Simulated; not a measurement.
**Thickness series of a Mo/SiC/Mo junction**

Aim: the conductance of Mo/SiC/Mo junctions as the barrier thickens. Both electrodes are Mo bcc(001); the barrier is SiC zinc blende(001) (C and C faces). In the first transport cell, after relaxation, the nearest pair of electrode and barrier is Mo–C at 2.11 Å, at a slant, at the lower face and Mo–C at 2.13 Å, at a slant, at the upper one. All share a net of side 3.097 Å, which strains the lower electrode by -1.7 % and the barrier by +0.0 %, against typed lattice constants near PBE's. The first steps treat the bulk electrodes alone.

Main program and level: unnamed code; PBE DFT, plane waves, PAW files, in the first sound run; inputs show where later runs differ.

Most raw output is cut from this account.

### 1. The starting structure

The structure is tetragonal, space group I4/mmm (No. 139). Conventional cell: a = 3.097 Å, b = 3.097 Å, c = 3.187 Å, α = 90.00°, β = 90.00°, γ = 90.00°. Nearest to Mo lie 8 Mo at 2.71 Å.

### 2. The strained electrode

The electrode is held to the junction's net and relaxed along the normal; its spacing is used for the ideal lead layers.

input.yaml reads:

```yaml
crystal:
  lattice:
    - [3.097, 0.0, 0.0]
    - [0.0, 3.097, 0.0]
    - [0.0, 0.0, 3.1871]
  atoms:
    - { symbol: Mo, position: [0.0, 0.0, 0.0] }
    - { symbol: Mo, position: [0.5, 0.5, 0.5] }
kpoints:
  mp_grid: { grid: [12, 12, 10] }
scf:
  occupations: { method: fermi_dirac, width: 0.1 }
  max_iter: 150
hamiltonian:
  xc: pbe
relax:
  f_tol: 0.01
  max_steps: 40
  cell: { fix: [a, b, angles] }
```

Command:

```bash
$ dft run input.yaml --threads 4 --pin off --max-ram 12288MiB --backend cpu --events-out ev --progress --plain --runs-dir out
```

It took 4.7 s on 4 threads of Arm Neoverse V2, shared host; peak memory 0.38 GiB.

Relaxation path:

| step | energy less that of the first step (eV) | largest force component (eV/Å) | pressure (GPa) | volume (Å³) |
| --- | --- | --- | --- | --- |
| 1 | 0.0000 | 0.0000 | 9.17 | 30.57 |
| 2 | 0.0054 | 0.0000 | 4.10 | 31.14 |
| 3 | -0.0016 | 0.0000 | 7.38 | 30.76 |
| 4 | -0.0016 | 0.0000 | 7.46 | 30.75 |
| 5* | -0.0016 | 0.0000 | 7.46 | 30.75 |

Relaxation steps marked * repeat the geometry before them on a plane-wave basis chosen anew for their cell, so energy and pressure can jump there. Relaxation step 2 was tried and not accepted.

The run keeps the 32 symmetry operations that it works with, so distortions that break them were not tested.

```csv
"conventional cell, symmetrised",before,after,change
a (Å),3.097,3.097,+0.0 %
b (Å),3.097,3.097,+0.0 %
c (Å),3.187,3.206,+0.6 %
volume (Å³/atom),15.28,15.38,+0.6 %
```

The relaxed structure:

```
Mo
1.0
     3.09700    0.00000    0.00000
     0.00000    3.09700    0.00000
     0.00000    0.00000    3.20624
Mo
2
Cartesian
  0.0000 0.0000 0.0000
  1.5485 1.5485 1.6031
```

This step gave:

```yaml
free_energy: -9912.0233 eV
fermi_energy: 21.52 eV
pressure: 7.462 GPa
```

The cell grew by 0.6 % in volume.

### 3. Relaxation

System of this step: Mo/SiC/Mo. The cell holds 17 atoms: 8 Mo, 5 C and 4 Si. Its edges and angles: a = 3.097 Å, b = 3.097 Å, c = 37.857 Å, α = 90.0°, β = 90.0°, γ = 90.0°. Vacuum lies along c.

Tunnelling depends exponentially on distance, so the interfaces are relaxed first. A short slab in vacuum serves: only the barrier and the layers next to it are taken over, and later cells can add or drop layers in the barrier's middle. The dipole correction removes the field that unlike faces would set up across the vacuum.

input.yaml reads:

```yaml
crystal:
  lattice:
    - [3.097, 0.0, 0.0]
    - [0.0, 3.097, 0.0]
    - [0.0, 0.0, 37.8568874739]
  atoms:
    - { symbol: Mo, position: [0.5, 0.5, 0.2113221803] }
    - { symbol: Mo, position: [0.0, 0.0, 0.2534162378] }
    - { symbol: Mo, position: [0.5, 0.5, 0.2955102954] }
    - { symbol: Mo, position: [0.0, 0.0, 0.3376043529] }
    - { symbol: C, position: [0.5, 0.0, 0.3842977669] }
    - { symbol: Si, position: [0.5, 0.5, 0.4132233252] }
    - { symbol: C, position: [0.0, 0.5, 0.4421488835] }
    - { symbol: Si, position: [0.0, 0.0, 0.4710744417] }
    - { symbol: C, position: [0.5, 0.0, 0.5] }
    - { symbol: Si, position: [0.5, 0.5, 0.5289255583] }
    - { symbol: C, position: [0.0, 0.5, 0.5578511165] }
    - { symbol: Si, position: [0.0, 0.0, 0.5867766748] }
    - { symbol: C, position: [0.5, 0.0, 0.6157022331] }
    - { symbol: Mo, position: [0.0, 0.0, 0.6623956471] }
    - { symbol: Mo, position: [0.5, 0.5, 0.7044897046] }
    - { symbol: Mo, position: [0.0, 0.0, 0.7465837622] }
    - { symbol: Mo, position: [0.5, 0.5, 0.7886778197] }
kpoints:
  mp_grid: { grid: [8, 8, 1] }
scf:
  occupations: { method: fermi_dirac, width: 0.1 }
  max_iter: 150
hamiltonian:
  xc: pbe
efield:
  axis: 3
  dipole_correction: true
relax:
  f_tol: 0.04
  max_steps: 60
output:
  forces: true
```

Run time: 86 s. Hardware: 4 threads; peak memory 1.3 GiB.

Relaxation path:

```
step  energy less that of the first step (eV)  largest force component (eV/Å)
   1                                   0.0000                          2.1979
   2                                  -0.8289                          1.2513
   3                                  -1.0707                          0.5363
   4                                  -1.1118                          0.1616
   5                                  -1.1150                          0.0491
   6                                  -1.1151                          0.0086
```

Forces are held to the 4 operations that the run works with; a distortion that breaks them can't arise in this run.

The atoms that moved most (Å):

```csv
atom,dx,dy,dz,length
Mo1,0.000,0.000,0.397,0.397
Mo17,0.000,0.000,-0.377,0.377
Mo4,0.000,0.000,0.330,0.330
Mo14,0.000,0.000,-0.285,0.285
Mo3,0.000,0.000,0.272,0.272
Mo2,0.000,0.000,0.233,0.233
Mo15,0.000,0.000,-0.219,0.219
Mo16,0.000,0.000,-0.205,0.205
```

Numbers from this step:

| Item | Value |
| --- | --- |
| free energy | -43440.6219 eV |
| Fermi energy | 8.165 eV |

The largest force component on a free atom ends at 0.0086 eV/Å. At one or more of this run's solves the program warned of density in the dipole ramp over its bound, where dipole, forces and levels can be off.

### 4. Transmission over a wide range of energy

This step: PBE DFT, plane waves, PAW files; ballistic transmission by layer matching between semi-infinite leads.

System of this step: Mo/SiC/Mo. The cell holds 31 atoms: 22 Mo, 5 C and 4 Si. Cell: a = 3.097 Å, b = 3.097 Å, c = 57.848 Å, α = 90.0°, β = 90.0°, γ = 90.0°. Regions: left electrode, 11 atoms (11 Mo); barrier, 9 atoms (5 C and 4 Si); right electrode, 11 atoms (11 Mo). Vacuum lies along c.

The relaxed core is set between ideal electrode layers (this cell holds 9 atomic planes between the electrodes; where that differs from the relaxed slab, whole periods were copied in or cut out without a new relaxation), which the solver continues as semi-infinite leads. A wide energy window on a coarse mesh (12×12) shows where the Fermi level lies against the barrier's bands; the projected density of states shows how far the metals' states reach in.

input.yaml reads:

```yaml
crystal:
  lattice:
    - [3.097, 0.0, 0.0]
    - [0.0, 3.097, 0.0]
    - [0.0, 0.0, 57.8480914454]
  atoms:
    - { symbol: Mo, position: [0.0, 0.0, 0.1210065851] }
    - { symbol: Mo, position: [0.5, 0.5, 0.1487191558] }
    - { symbol: Mo, position: [0.0, 0.0, 0.1764317265] }
    - { symbol: Mo, position: [0.5, 0.5, 0.2041442972] }
    - { symbol: Mo, position: [0.0, 0.0, 0.2318568679] }
    - { symbol: Mo, position: [0.5, 0.5, 0.2595694386] }
    - { symbol: Mo, position: [0.0, 0.0, 0.2872820093] }
    - { symbol: Mo, position: [0.5, 0.5, 0.31499458] }
[... 19 atom lines left out ...]
    - { symbol: Mo, position: [0.5, 0.5, 0.7958557028] }
    - { symbol: Mo, position: [0.0, 0.0, 0.8235682735] }
    - { symbol: Mo, position: [0.5, 0.5, 0.8512808442] }
    - { symbol: Mo, position: [0.0, 0.0, 0.8789934149] }
kpoints:
  mp_grid: { grid: [10, 10, 1] }
scf:
  occupations: { method: fermi_dirac, width: 0.1 }
  max_iter: 150
hamiltonian:
  xc: pbe
output:
  transmission:
    kmesh: [12, 12]
    e_range: [-3, 3]
    de: 0.1
    leads: [[4, 5], [25, 26]]
  dos: { projected: true, e_range: [-6, 5], de: 0.05 }
  write_potential: true
  write_density: true
  volumetric_format: npy
  elf: true
```

It took 7 min on 4 threads; peak memory 5.4 GiB.

This step gave:

| Property | Result |
| --- | --- |
| free energy | -112824.5792 eV |
| Fermi energy | 13.86 eV |
| level to which the leads are filled | 0 eV from the Fermi level |
| transmission at the Fermi level (a spin, zone mean) | 0.003240 |
| channels of the lower lead | 1.403 |
| channels of the upper lead | 1.403 |
| potential step in the lower lead | 50.8 meV |
| potential step in the upper lead | 19.3 meV |

One spin. The transmission, zone mean by energy, zero at the Fermi level:

```
energy (eV)  transmission, zone mean
      -3.00                    0.193
      -2.80                    0.220
      -2.70                    0.194
      -2.40                    0.179
      -2.20                    0.287
      -2.10                    0.218
      -1.90                    0.164
      -1.60                    0.108
      -1.30                   0.0536
      -1.00                   0.0208
      -0.70                   0.0104
      -0.40                  0.00664
      -0.10                  0.00463
       0.00                  0.00324
       0.10                  0.00331
       0.40                  0.00684
       0.70                  0.00605
       1.00                  0.00508
       1.30                   0.0107
       1.60                   0.0161
       1.90                  0.00645
       2.10                   0.0451
       2.40                   0.0159
       2.70                   0.0536
       3.00                   0.0840
```

One spin. Open channels, zone mean against energy, zero at the Fermi level:

| energy (eV) | lower lead | upper lead |
| --- | --- | --- |
| -3.00 | 2.53 | 2.48 |
| -2.70 | 1.91 | 1.83 |
| -2.40 | 1.66 | 1.55 |
| -2.10 | 2.02 | 1.85 |
| -1.90 | 2.74 | 2.69 |
| -1.60 | 2.99 | 2.99 |
| -1.30 | 2.20 | 2.20 |
| -1.00 | 1.90 | 1.93 |
| -0.70 | 1.62 | 1.62 |
| -0.40 | 1.60 | 1.60 |
| -0.10 | 1.54 | 1.54 |
| 0.00 | 1.40 | 1.40 |
| 0.10 | 1.51 | 1.51 |
| 0.40 | 2.12 | 2.12 |
| 0.70 | 2.46 | 2.57 |
| 1.00 | 2.60 | 2.54 |
| 1.30 | 2.35 | 2.40 |
| 1.60 | 2.15 | 2.09 |
| 1.90 | 2.05 | 2.05 |
| 2.10 | 2.46 | 2.29 |
| 2.40 | 2.58 | 2.56 |
| 2.70 | 2.22 | 2.22 |
| 3.00 | 2.25 | 2.28 |

Transmission over k1 and k2. At 0.0000 eV from the Fermi level.

Ten even steps from '0' (0.0000) to '9' (0.0734):
```
200000100000
000000000000
000000000000
000000000000
000001910000
100001310000
000001910000
000000000000
000000000000
000000000000
200000100000
400000300000
```
Columns: k1 (b1) from -0.5 to 0.417; rows upwards: k2 (b2) from -0.5 to 0.417.

Open channels of the lower lead over k1 and k2. At 0.0000 eV from the Fermi level.

Ten even steps from '0' (0.00) to '9' (4.00):
```
550007970005
000002720000
000005550000
500055555000
972559995527
997559995579
972559995527
500055555000
000005550000
000002720000
550007970005
550059995005
```
Columns: k1 (b1) from -0.5 to 0.417; rows upwards: k2 (b2) from -0.5 to 0.417.

Projected DOS an atom over height of the atomic layer and energy from the Fermi level. Layers: Mo Mo Mo Mo Mo Mo Mo Mo Mo Mo Mo C Si C Si C Si C Si C Mo Mo Mo Mo Mo Mo Mo Mo Mo Mo Mo; projections on atoms miss part of the total, and the computed bands can run out at the top of the range; a column is the mean of 2 neighbouring layers, the last of those left over.

Ten even steps from '0' (0.01 states/eV) to '9' (2.23 states/eV), each cell a mean:
```
7555520000455467
5455420000455446
3233220001433325
6222220000222229
6222230000222229
6222440000422229
4222330000422226
4333420000433335
5666531101667756
5566532211566655
6444642210544456
5445541221454455
6676742221677775
6676532221567674
6544532221444465
3555521222455552
3666621223566661
2555411112355551
1444321111244430
0232111111123210
0000011121100000
0000001111000000
```
Columns: height of the atomic layer (Å) from 7.8 to 50.9 (not evenly spaced); rows upwards: energy from the Fermi level (eV) from -6 to 1.2.

Valence density in the ca plane at fractional y = 0.000, with atoms of Mo and C and Si within 0.2 Å of it. It is the smooth field of the valence electrons, not physical close to the nuclei.

Ten even steps from '0' (0.1 e/Å³) to '9' (6.5 e/Å³), each cell a mean:
```
72000048961000149961000000000000000000000000
20000013420000013421000000000001100000000000
00000000000000000001211000000001221000000001
00000000000000000001221000000001222000000001
00000000000000000001221000000001221000000001
10000001110000001111110000000001110000000001
51000036741000036741000000000000000000000000
82000159972000159972000000000000000000000000
```
Columns run along c (16.0 Å, from fractional 0.29 to 0.57 of the cell), rows up along a (3.1 Å). Atoms in or near the plane, at fractional coordinates: Mo at (0.34, 0.00), Mo at (0.40, 0.00), C at (0.42, 0.50), Si at (0.48, 0.00), C at (0.50, 0.50), Si at (0.56, 0.00).

ELF in the ca plane at fractional y = 0.000, with atoms of Mo and C and Si within 0.2 Å of it. It is the smooth field of the valence electrons, not physical close to the nuclei.

Ten even steps from '0' (0.02) to '9' (0.91), each cell a mean:
```
47676133257675133167675232000133124652000133
35663244235653344236654676410022269986310013
32112444432123444321137867641001389966741001
54334433443334434543368404752000278404862000
42223444442224444432248636751000379635752001
23332344323332344223335887520012379987520012
37775244247774243247774454200123137974200023
57466133157475133267475121000133132431000133
```
Columns run along c (16.0 Å, from fractional 0.27 to 0.55 of the cell), rows up along a (3.1 Å). Atoms in or near the plane, at fractional coordinates: Mo at (0.29, 0.00), Mo at (0.34, 0.00), Mo at (0.40, 0.00), C at (0.42, 0.50), Si at (0.48, 0.00), C at (0.50, 0.50).

Electrostatic potential energy in the ca plane at fractional y = 0.000, with atoms of Mo and C and Si within 0.2 Å of it. With pseudopotentials it is smooth inside the atoms' cores, unlike the true potential.

Values in eV, 5 rows by 16 columns, each cell a mean:
```
-17  13 -33 -30  13 -16 -44   9  17  15 -21 -15  15  16  -2 -32
  9  14   5   5  15   9   1 -12  10  15   9  -3  -3  15  12   4
 14  14  13  14  14  14  12 -41   2  15  14 -16 -25  14  14   8
  3  14  -5  -4  14   3 -11   1  14  15   2  -1   7  15   9  -4
-23  12 -41 -38  13 -23 -52   8  17  14 -29 -22  15  16  -6 -42
```
Columns run along c (16.0 Å, from fractional 0.29 to 0.57 of the cell; values clipped at the 3rd and 97th percentile), rows up along a (3.1 Å). Atoms in or near the plane, at fractional coordinates: Mo at (0.34, 0.00), Mo at (0.40, 0.00), C at (0.42, 0.50), Si at (0.48, 0.00), C at (0.50, 0.50), Si at (0.56, 0.00).

At the Fermi level the transmission is 0.0032, as a zone mean for one spin on this coarse mesh. At the Fermi level the layers of this cell's barrier hold from 0.011 to 0.36 states an eV and atom. In the worse lead the potential repeats within 51 meV, which the program flags as too much for a lead, so G carries that doubt.

(Continued in part 2 of 3.)

[Logs are printed without paths, hosts, clocks, repeated set-up lines and the standing remarks that a program may print on its own settings, such as how far it seeks lower states.]

[Hosts, paths, dates, database ids (printed as entryN), source tags and the programs' standing remarks are cut or masked in the printed files.]
